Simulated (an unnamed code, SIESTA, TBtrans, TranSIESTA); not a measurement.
# 2 layers of Ta in Al(111), on the host's in-plane sites: electron transport, part 3 of 4

A study of how the conductance of 2 layers of Ta in Al(111), on the host's in-plane sites changes with the level of theory. The current runs along the third cell vector; the first and last atoms are layers of the leads.

SIESTA 5.4.2, TranSIESTA 5.4.2, TBtrans 5.4.2 and the unnamed code; PBE, numerical atomic orbitals (DZP), PseudoDojo norm-conserving files converted to PSML; other levels are named step by step (the session's first sound run).

So far, transmission at the Fermi level: step 4 (T(E) at 0 V, case PBE, DZP) 0.592; step 5 (unnamed code, PBE, case plane waves) 0.592. Also open channels of the lead: step 4 1.30.

## 6. The junction at zero bias, case basis SZ

This step: PBE, numerical atomic orbitals (SZ), PseudoDojo norm-conserving files converted to PSML; open system by non-equilibrium Green functions (TranSIESTA 5.4.2).

Changed here: basis SZ. A smaller basis is cheaper as a rule and a larger one more complete; the conductance shows what that is worth. The electrode was run again at this level first.

The input, DEV.fdf:

```
SystemLabel DEV
NumberOfAtoms 15
NumberOfSpecies 2
%block ChemicalSpeciesLabel
  1 13 Al
  2 73 Ta
%endblock ChemicalSpeciesLabel
LatticeConstant 1.0 Ang
%block LatticeVectors
  2.856711 0.000000 0.000000
  1.428356 2.473985 0.000000
  0.000000 0.000000 35.500303
%endblock LatticeVectors
AtomicCoordinatesFormat Ang
%block AtomicCoordinatesAndAtomicSpecies
  0.000000 0.000000 1.166248 1
  1.428356 0.824662 3.498743 1
  2.856711 1.649323 5.831238 1
  0.000000 0.000000 8.163733 1
  1.428356 0.824662 10.496228 1
  2.856711 1.649323 12.828723 1
  0.000000 0.000000 15.289437 2
  1.428356 0.824662 17.878371 2
  2.856711 1.649323 20.339085 1
  0.000000 0.000000 22.671580 1
  1.428356 0.824662 25.004075 1
  2.856711 1.649323 27.336570 1
  0.000000 0.000000 29.669065 1
  1.428356 0.824662 32.001560 1
  2.856711 1.649323 34.334056 1
%endblock AtomicCoordinatesAndAtomicSpecies
XC.Functional GGA
XC.Authors PBE
PAO.BasisSize SZ
PAO.EnergyShift 0.01 Ry
PAO.SplitNorm 0.15
Mesh.Cutoff 300 Ry
ElectronicTemperature 300 K
Spin non-polarized
MaxSCFIterations 200
SCF.MustConverge true
SCF.DM.Tolerance 0.002
SCF.H.Tolerance 0.03 eV
TS.SCF.DM.Tolerance 0.0001
TS.SCF.H.Tolerance 2.205e-04 Ry
SCF.Mixer.Method Pulay
SCF.Mixer.Weight 0.05
SCF.Mixer.History 10
WriteMullikenPop 1
%block kgrid.MonkhorstPack
  10 0 0 0.0
  0 10 0 0.0
  0 0 2 0.0
%endblock kgrid.MonkhorstPack
%block TS.Elecs
  Left
  Right
%endblock TS.Elecs
%block TS.Elec.Left
  HS ELEC.TSHS
  DM-init bulk
  chemical-potential Left
  semi-inf-direction -A3
  electrode-position 1
  bulk true
  Eta 0.0001 eV
  Out-of-core true
  tbt.Out-of-core false
%endblock TS.Elec.Left
%block TS.Elec.Right
  HS ELEC.TSHS
  DM-init bulk
  chemical-potential Right
  semi-inf-direction +A3
  electrode-position end -1
  bulk true
  Eta 0.0001 eV
  Out-of-core true
  tbt.Out-of-core false
%endblock TS.Elec.Right
%block TS.ChemPots
  Left
  Right
%endblock TS.ChemPots
%block TS.ChemPot.Left
  mu V/2
  contour.eq
    begin
      C-Left
      T-Left
    end
%endblock TS.ChemPot.Left
%block TS.Contour.C-Left
  part circle
  from -90.0 eV + V/2 to -10 kT + V/2
  points 40
  method g-legendre
%endblock TS.Contour.C-Left
%block TS.Contour.T-Left
  part tail
  from prev to inf
  points 10
  method g-fermi
%endblock TS.Contour.T-Left
%block TS.ChemPot.Right
  mu -V/2
  contour.eq
    begin
      C-Right
      T-Right
    end
%endblock TS.ChemPot.Right
%block TS.Contour.C-Right
  part circle
  from -90.0 eV - V/2 to -10 kT - V/2
  points 40
  method g-legendre
%endblock TS.Contour.C-Right
%block TS.Contour.T-Right
  part tail
  from prev to inf
  points 10
  method g-fermi
%endblock TS.Contour.T-Right
TS.Elecs.Neglect.Principal true
TS.Contours.Eq.Pole 2.5 eV
%block TS.Contours.nEq
  neq
%endblock TS.Contours.nEq
%block TS.Contour.nEq.neq
  part line
  from -|V|/2 - 5 kT to |V|/2 + 5 kT
  delta 0.02 eV
  method mid-rule
%endblock TS.Contour.nEq.neq
Diag.ParallelOverK true
SaveElectrostaticPotential true
DM.UseSaveDM true
SolutionMethod transiesta
TS.Voltage 0 eV
TS.SCF.dQ.Converge false
TS.Contours.nEq.Eta 0.005 eV
```

Started as:

```bash
$ OMP_NUM_THREADS=1 mpirun -n 4 siesta DEV.fdf > sz.scf0.out
```

The program printed:

```text
[...]
initatomlists: Number of atoms, orbitals, and projectors:     15    72   298
siesta: k-grid: Number of k-points = 116
ts: Voltage                                         =    0.0000 Volts
Attempting to read DM, EDM from TSDE file... Failed...
Attempting to read DM from file... Failed...
InitMesh: MESH = 30 x 30 x 384 = 345600
[...]
iscf     Eharris(eV)        E_KS(eV)     FreeEng(eV)     dDmax    Ef(eV) dHmax(eV)
[...]
ts-scf:   10    -4558.833480    -4558.834818    -4558.834818  0.000487 -3.997375  0.038368
[...]
ts-scf:   12    -4558.839422    -4558.832712    -4558.832712  0.000261 -3.997375  0.011269
ts-q:    46.935     8.912     0.065     8.912     0.090  0.173E-02
ts-scf:   13    -4558.833724    -4558.833198    -4558.833198  0.000018 -3.997375  0.001297
[...]
SCF Convergence by DM+H criterion
max |DM_out - DM_in|         :     0.0000179021
max |H_out - H_in|      (eV) :     0.0012972419
     Q(TS) - Q(dev)          :     0.0017329291
SCF cycle converged after 13 iterations
Total charge                  [Q]  :     65.00173
Excess charge                [dQ]  :  1.73293E-03
siesta:         Total =   -4346.246354
siesta:         Fermi =      -3.997375
Job completed
```

The open region is not held to a fixed charge; it ends 0.0017 electron over neutrality, which is small. The largest force on an atom between the electrode layers and over 3 Å from them is 1.4 eV/Å, so this geometry lies well off its minimum at this level.

## 7. Transmission at zero bias, case basis SZ

This step: PBE, numerical atomic orbitals (SZ), PseudoDojo norm-conserving files converted to PSML; open system by non-equilibrium Green functions (TBtrans 5.4.2).

The input, TBT.fdf:

```
TS.Voltage 0 eV
%block TBT.k
  18 0 0 0.0
  0 18 0 0.0
  0 0 1 0.0
%endblock TBT.k
%block TBT.Contour.line
  from -1.02 eV to 1.02 eV
  delta 0.04 eV
  method mid-rule
%endblock TBT.Contour.line
TBT.T.Bulk true
TBT.DOS.Gf true
TBT.T.Eig 0
TBT.Elecs.Eta 0.0001 eV
%include DEV.fdf
```

Started as:

```bash
$ OMP_NUM_THREADS=1 mpirun -n 4 tbtrans TBT.fdf > sz.tbt0.out
```

The program printed:

```text
[set-up: chosen lines alone; mixer, timer, moment and ruler lines and repeats of a warning are left out throughout]
                           *  WELCOME TO TBtrans  *
reinit: Reading from file TBT.fdf
reinit: System Label: DEV
tbt: Number of transport k-points = 164
tbt: Electronic temperature (reference)             =  300.0000 K
tbt: No applied bias
tbt:           >> Electrodes <<
tbt: >> Left
tbt:   Chemical shift                               =    0.000000 eV
tbt:   Electronic temperature                       =  300.000000 K
[...]
Overlap          :  S(11,1959)|@R=2 =   0.00
 Right principal cell is extending out with 54 elements:
    Atom 1 connects with atom 3
    Orbital 3 connects with orbital 11
    Hamiltonian value: |H(3,3023)|@R=-2 =  0.399E-07 eV
    Overlap          :  S(3,3023)|@R=-2 =   0.00
Region (9): [A]-device
  [ 4 -- 12 ]
  [ 1 -- 3 ]
  [ 4 -- 6 ]
  [ 13 -- 15 ]
  [ 9 -- 12 ]
Region (4): [TRI] device region
tbt: Estimated file size of DEV.TBT.nc: 2.403 MB
[...]
Currents (ensure entire Fermi function window):
Left -> Right, V [V] / I [A]:  0.00000     V /  0.00000     A
Left -> Right, V [V] / P [W]:  0.00000     V /  0.00000     W
```

One spin. The transmission by energy, zero at the Fermi level:

energy (eV), transmission and a bar from the least value:
```
   -1.000      0.665 #####################
   -0.920      0.696 ############################
   -0.800      0.696 ############################
   -0.760      0.696 ############################
   -0.720      0.693 ###########################
   -0.600      0.652 ##################
   -0.520      0.634 #############
   -0.440      0.638 ##############
   -0.320      0.686 ##########################
   -0.240      0.668 #####################
   -0.160      0.680 ########################
   -0.120      0.703 ##############################
   -0.040      0.649 #################
    0.000      0.686 ##########################
    0.040      0.684 #########################
    0.160      0.667 #####################
    0.240      0.650 #################
    0.320      0.661 ####################
    0.440      0.680 ########################
    0.520      0.687 ##########################
    0.560      0.691 ###########################
    0.600      0.686 ##########################
    0.720      0.687 ##########################
    0.800      0.640 ###############
    0.920      0.598 ####
    1.000      0.579
```

The conductance is 0.675 G0, 14 % over that of the case PBE, DZP. Per area that is a resistance of 0.00135 Ω µm², or 0.663 fΩ m² once the contact resistance of the lead's 1.326 channels (thermal mean) is taken off.

## 8. The junction at zero bias, case periodic cell

This step: PBE, numerical atomic orbitals (DZP), PseudoDojo norm-conserving files converted to PSML; periodic run of the junction (SIESTA 5.4.2).

Changed here: periodic cell. A periodic run needs no contour and no self-energies in its cycle; at zero bias it agrees with the open one where the leads screen well.

Changes to DEV.fdf since step 6:

```diff
@@ -33,3 +33,3 @@
 XC.Authors PBE
-PAO.BasisSize SZ
+PAO.BasisSize DZP
 PAO.EnergyShift 0.01 Ry
@@ -41,6 +41,4 @@
 SCF.MustConverge true
-SCF.DM.Tolerance 0.002
-SCF.H.Tolerance 0.03 eV
-TS.SCF.DM.Tolerance 0.0001
-TS.SCF.H.Tolerance 2.205e-04 Ry
+SCF.DM.Tolerance 0.0001
+SCF.H.Tolerance 0.001 eV
 SCF.Mixer.Method Pulay
@@ -138,5 +136,3 @@
 DM.UseSaveDM true
-SolutionMethod transiesta
-TS.Voltage 0 eV
-TS.SCF.dQ.Converge false
-TS.Contours.nEq.Eta 0.005 eV
+SolutionMethod diagon
+TS.HS.Save true
```

Started as:

```bash
$ OMP_NUM_THREADS=1 mpirun -n 4 siesta DEV.fdf > periodic.scf0.out
```

The program printed:

```text
[...]
initatomlists: Number of atoms, orbitals, and projectors:     15   207   298
siesta: k-grid: Number of k-points = 116
Attempting to read DM from file... Failed...
InitMesh: MESH = 30 x 30 x 384 = 345600
[...]
iscf     Eharris(eV)        E_KS(eV)     FreeEng(eV)     dDmax    Ef(eV) dHmax(eV)
[...]
scf:   25    -4360.127692    -4360.127688    -4360.150166  0.000103 -4.395522  0.012200
   scf:   26    -4360.127650    -4360.127679    -4360.150157  0.000321 -4.395936  0.036158
   scf:   27    -4360.127679    -4360.127685    -4360.150170  0.000071 -4.395957  0.001695
   scf:   28    -4360.127679    -4360.127682    -4360.150170  0.000071 -4.396062  0.000759
[...]
SCF Convergence by DM+H criterion
max |DM_out - DM_in|         :     0.0000707817
max |H_out - H_in|      (eV) :     0.0007587979
SCF cycle converged after 28 iterations
siesta:         Total =   -4360.127682
siesta:         Fermi =      -4.396062
Job completed
```

Counted from each run's Fermi level, the end layer's on-site energies lie 0.0069 eV from those of the bulk electrode, a small step on average.

## 9. T(E) at 0 V, case periodic cell

This step: PBE, numerical atomic orbitals (DZP), PseudoDojo norm-conserving files converted to PSML; Hamiltonian of the periodic cell between leads' self-energies (TBtrans 5.4.2).

Changes to TBT.fdf since step 7:

```diff
@@ -1,2 +1,3 @@
 TS.Voltage 0 eV
+TBT.HS DEV.TSHS
 %block TBT.k
```

Started as:

```bash
$ OMP_NUM_THREADS=1 mpirun -n 4 tbtrans TBT.fdf > periodic.tbt0.out
```

The program printed:

```text
[set-up: chosen lines alone; mixer, timer, moment and ruler lines and repeats of a warning are left out throughout]
                           *  WELCOME TO TBtrans  *
reinit: Reading from file TBT.fdf
reinit: System Label: DEV
tbt: Number of transport k-points = 164
tbt: Electronic temperature (reference)             =  300.0000 K
tbt: No applied bias
tbt:           >> Electrodes <<
tbt: >> Left
tbt:   Chemical shift                               =    0.000000 eV
tbt:   Electronic temperature                       =  300.000000 K
[...]
Overlap          :  S(37,6368)|@R=2 =   0.00
 Right principal cell is extending out with 384 elements:
    Atom 1 connects with atom 3
    Orbital 11 connects with orbital 37
    Hamiltonian value: |H(11,9826)|@R=-2 =  0.108E-06 eV
    Overlap          :  S(11,9826)|@R=-2 =   0.00
Region (9): [A]-device
  [ 4 -- 12 ]
  [ 1 -- 3 ]
  [ 4 -- 6 ]
  [ 13 -- 15 ]
  [ 9 -- 12 ]
Region (4): [TRI] device region
tbt: Estimated file size of DEV.TBT.nc: 6.711 MB
[...]
Currents (ensure entire Fermi function window):
Left -> Right, V [V] / I [A]:  0.00000     V /  0.00000     A
Left -> Right, V [V] / P [W]:  0.00000     V /  0.00000     W
```

One spin. Transmission against energy, zero at the Fermi level:

```
energy (eV)  transmission
     -1.000         0.659
     -0.920         0.578
     -0.880         0.565
     -0.800         0.540
     -0.760         0.560
     -0.720         0.558
     -0.640         0.529
     -0.600         0.538
     -0.520         0.543
     -0.440         0.552
     -0.360         0.568
     -0.320         0.579
     -0.280         0.624
     -0.240         0.590
     -0.160         0.604
     -0.120         0.628
     -0.040         0.625
      0.000         0.581
      0.040         0.583
      0.120         0.626
      0.160         0.628
      0.240         0.651
      0.320         0.620
      0.360         0.616
      0.440         0.575
      0.520         0.541
      0.600         0.550
      0.640         0.533
      0.720         0.499
      0.800         0.475
      0.880         0.470
      0.920         0.462
      1.000         0.447
```

The conductance is 0.596 G0, 0.75 % over that of the case PBE, DZP. Per area that is a resistance of 0.00153 Ω µm², or 0.843 fΩ m² once the contact resistance of the lead's 1.330 channels (thermal mean) is taken off.

## 10. Self-consistent junction, 0 V, case basis TZP

This step: PBE, numerical atomic orbitals (TZP), PseudoDojo norm-conserving files converted to PSML; open system by non-equilibrium Green functions (TranSIESTA 5.4.2).

Changed here: basis TZP. A smaller basis is cheaper as a rule and a larger one more complete; the conductance shows what that is worth. The electrode was run again at this level first.

Changes to DEV.fdf since step 8:

```diff
@@ -33,3 +33,3 @@
 XC.Authors PBE
-PAO.BasisSize DZP
+PAO.BasisSize TZP
 PAO.EnergyShift 0.01 Ry
@@ -41,4 +41,6 @@
 SCF.MustConverge true
-SCF.DM.Tolerance 0.0001
-SCF.H.Tolerance 0.001 eV
+SCF.DM.Tolerance 0.002
+SCF.H.Tolerance 0.03 eV
+TS.SCF.DM.Tolerance 0.0001
+TS.SCF.H.Tolerance 2.205e-04 Ry
 SCF.Mixer.Method Pulay
@@ -136,3 +138,5 @@
 DM.UseSaveDM true
-SolutionMethod diagon
-TS.HS.Save true
+SolutionMethod transiesta
+TS.Voltage 0 eV
+TS.SCF.dQ.Converge false
+TS.Contours.nEq.Eta 0.005 eV
```

Started as:

```bash
$ OMP_NUM_THREADS=1 mpirun -n 4 siesta DEV.fdf > tzp.scf0.out
```

The program printed:

```text
[...]
initatomlists: Number of atoms, orbitals, and projectors:     15   271   298
siesta: k-grid: Number of k-points = 116
ts: Voltage                                         =    0.0000 Volts
Attempting to read DM, EDM from TSDE file... Failed...
Attempting to read DM from file... Failed...
InitMesh: MESH = 30 x 30 x 384 = 345600
[...]
iscf     Eharris(eV)        E_KS(eV)     FreeEng(eV)     dDmax    Ef(eV) dHmax(eV)
[...]
ts-scf:   35    -4552.790355    -4552.788241    -4552.788241  0.000133 -4.853479  0.002926
[...]
ts-scf:   37    -4552.790381    -4552.789610    -4552.789610  0.000048 -4.853479  0.004991
ts-q:    46.007     7.994     0.997     7.994     1.002  0.803E-03
ts-scf:   38    -4552.788918    -4552.789273    -4552.789273  0.000017 -4.853479  0.002649
[...]
SCF Convergence by DM+H criterion
max |DM_out - DM_in|         :     0.0000173936
max |H_out - H_in|      (eV) :     0.0026493954
     Q(TS) - Q(dev)          :     0.0008032674
SCF cycle converged after 38 iterations
Total charge                  [Q]  :     65.00080
Excess charge                [dQ]  :  8.03267E-04
siesta:         Total =   -4360.601768
siesta:         Fermi =      -4.853479
Job completed
```

The open region is not held to a fixed charge; it ends 8.0e-4 electron over neutrality, which is small.

## 11. Transmission at zero bias, case basis TZP

This step: PBE, numerical atomic orbitals (TZP), PseudoDojo norm-conserving files converted to PSML; open system by non-equilibrium Green functions (TBtrans 5.4.2).

Changes to TBT.fdf since step 9:

```diff
@@ -1,3 +1,2 @@
 TS.Voltage 0 eV
-TBT.HS DEV.TSHS
 %block TBT.k
```

Started as:

```bash
$ OMP_NUM_THREADS=1 mpirun -n 4 tbtrans TBT.fdf > tzp.tbt0.out
```

The program printed:

```text
[set-up: chosen lines alone; mixer, timer, moment and ruler lines and repeats of a warning are left out throughout]
                           *  WELCOME TO TBtrans  *
reinit: Reading from file TBT.fdf
reinit: System Label: DEV
tbt: Number of transport k-points = 164
tbt: Electronic temperature (reference)             =  300.0000 K
tbt: No applied bias
tbt:           >> Electrodes <<
tbt: >> Left
tbt:   Chemical shift                               =    0.000000 eV
tbt:   Electronic temperature                       =  300.000000 K
[...]
Overlap          :  S(49,8328)|@R=2 =   0.00
 Right principal cell is extending out with 384 elements:
    Atom 1 connects with atom 3
    Orbital 15 connects with orbital 49
    Hamiltonian value: |H(15,12850)|@R=-2 =  0.108E-06 eV
    Overlap          :  S(15,12850)|@R=-2 =   0.00
Region (9): [A]-device
  [ 4 -- 12 ]
  [ 1 -- 3 ]
  [ 4 -- 6 ]
  [ 13 -- 15 ]
  [ 9 -- 12 ]
Region (4): [TRI] device region
tbt: Estimated file size of DEV.TBT.nc: 8.753 MB
[...]
Currents (ensure entire Fermi function window):
Left -> Right, V [V] / I [A]:  0.00000     V /  0.00000     A
Left -> Right, V [V] / P [W]:  0.00000     V /  0.00000     W
```

One spin. Transmission against energy, zero at the Fermi level:

```csv
energy (eV),transmission
-1.000,0.664
-0.920,0.592
-0.800,0.535
-0.720,0.567
-0.680,0.575
-0.600,0.544
-0.520,0.550
-0.440,0.545
-0.320,0.574
-0.240,0.595
-0.160,0.622
-0.040,0.600
0.000,0.598
0.040,0.579
0.160,0.630
0.240,0.670
0.320,0.629
0.440,0.578
0.520,0.543
0.600,0.569
0.720,0.485
0.800,0.477
0.920,0.466
1.000,0.447
```

The conductance is 0.596 G0, 0.62 % over that of the case PBE, DZP. Per area that is a resistance of 0.00153 Ω µm², or 0.845 fΩ m² once the contact resistance of the lead's 1.330 channels (thermal mean) is taken off.

## 12. Self-consistent junction, 0 V, case energy shift 0.02 Ry

This step: PBE, numerical atomic orbitals (DZP), PseudoDojo norm-conserving files converted to PSML; open system by non-equilibrium Green functions (TranSIESTA 5.4.2).

Changed here: energy shift 0.02 Ry. The energy shift sets how far the orbitals reach: a smaller one gives longer tails, which matter for tunnelling. The electrode was run again at this level first.

Changes to DEV.fdf since step 10:

```diff
@@ -33,4 +33,4 @@
 XC.Authors PBE
-PAO.BasisSize TZP
-PAO.EnergyShift 0.01 Ry
+PAO.BasisSize DZP
+PAO.EnergyShift 0.02 Ry
 PAO.SplitNorm 0.15
```

Started as:

```bash
$ OMP_NUM_THREADS=1 mpirun -n 4 siesta DEV.fdf > short.scf0.out
```

The program printed:

```text
[...]
initatomlists: Number of atoms, orbitals, and projectors:     15   207   298
siesta: k-grid: Number of k-points = 116
ts: Voltage                                         =    0.0000 Volts
Attempting to read DM, EDM from TSDE file... Failed...
Attempting to read DM from file... Failed...
InitMesh: MESH = 30 x 30 x 384 = 345600
[...]
iscf     Eharris(eV)        E_KS(eV)     FreeEng(eV)     dDmax    Ef(eV) dHmax(eV)
[...]
ts-scf:   29    -4551.942646    -4551.942483    -4551.942483  0.000010 -3.938991  0.007872
[...]
ts-scf:   31    -4551.944438    -4551.943511    -4551.943511  0.000058 -3.938991  0.004757
ts-q:    46.106     8.099     0.895     8.099     0.901  0.125E-02
ts-scf:   32    -4551.944094    -4551.943801    -4551.943801  0.000043 -3.938991  0.000943
[...]
SCF Convergence by DM+H criterion
max |DM_out - DM_in|         :     0.0000425556
max |H_out - H_in|      (eV) :     0.0009426757
     Q(TS) - Q(dev)          :     0.0012478094
SCF cycle converged after 32 iterations
Total charge                  [Q]  :     65.00125
Excess charge                [dQ]  :  1.24781E-03
siesta:         Total =   -4358.693878
siesta:         Fermi =      -3.938991
Job completed
```

The open region is not held to a fixed charge; it ends 0.0013 electron over neutrality, which is small.

[end of part 3 of 4]

[Logs are printed without paths, hosts, clocks, repeated set-up lines and the standing remarks that a program may print on its own settings, such as how far it seeks lower states.]

[Hosts, paths, dates, database ids (printed as entryN), source tags and the programs' standing remarks are cut or masked in the printed files.]

[The hand estimate by Mott's formula is printed only where it lies within 25 % of the full integral.]
